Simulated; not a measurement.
In doubt: masses and optical values from hybrid runs of this build are listed as unsure, which bears on the screening that GW takes from such a start.

Rows from a G0W0 calculation on LaP (rocksalt (001) film, 2 layers) (G0W0 on HSE06, plane waves, PAW; 2×2×1 mesh, 246 empty bands, screening to 35 eV), in eV. Spin-orbit coupling is left out.

```csv
row,k,band,start,Σx,Σc at the solution,Vxc
A,Γ,c1,-3.273,-5.819,-4.025,-9.912
B,Γ,c2,-2.123,-6.074,-4.387,-10.457
C,Γ,v1,-3.812,-15.997,2.049,-14.678
```

Q: Give the quasiparticle energies and the shift of each level.

The quasiparticle equation reads E = start + Σx + Σc(E) − Vxc.

| row | E (eV) | shift (eV) |
| --- | --- | --- |
| A | -3.205 | +0.068 |
| B | -2.127 | −0.004 |
| C | -3.081 | +0.730 |

Limits: not at the basis limit; f levels unsure; coarse mesh for a sheet; no spin-orbit coupling.

The run (G0W0, HSE06, LaP, 4 atoms, k-mesh 2×2×1, cutoff 420 eV, 246 empty bands, screening cutoff 35 eV, contour deformation) took 87 s on 8 threads of Arm Neoverse V1, shared host.

[Paths, hosts, dates, memory and timing lines, banners, echoed tables and standing remarks are left out of the program output.]

[Logs are printed without paths, hosts, clocks, repeated set-up lines and the standing remarks that a program may print on its own settings, such as how far it seeks lower states.]

[Runs of the session that timed out or met a known fault of the program may be left out.]

[Cells called generated may have been cut or substituted from an entry of the Crystallography Open Database or the Materials Project.]

[Hosts, paths, dates, database ids (printed as entryN), source tags and the programs' standing remarks are cut or masked in the printed files.]
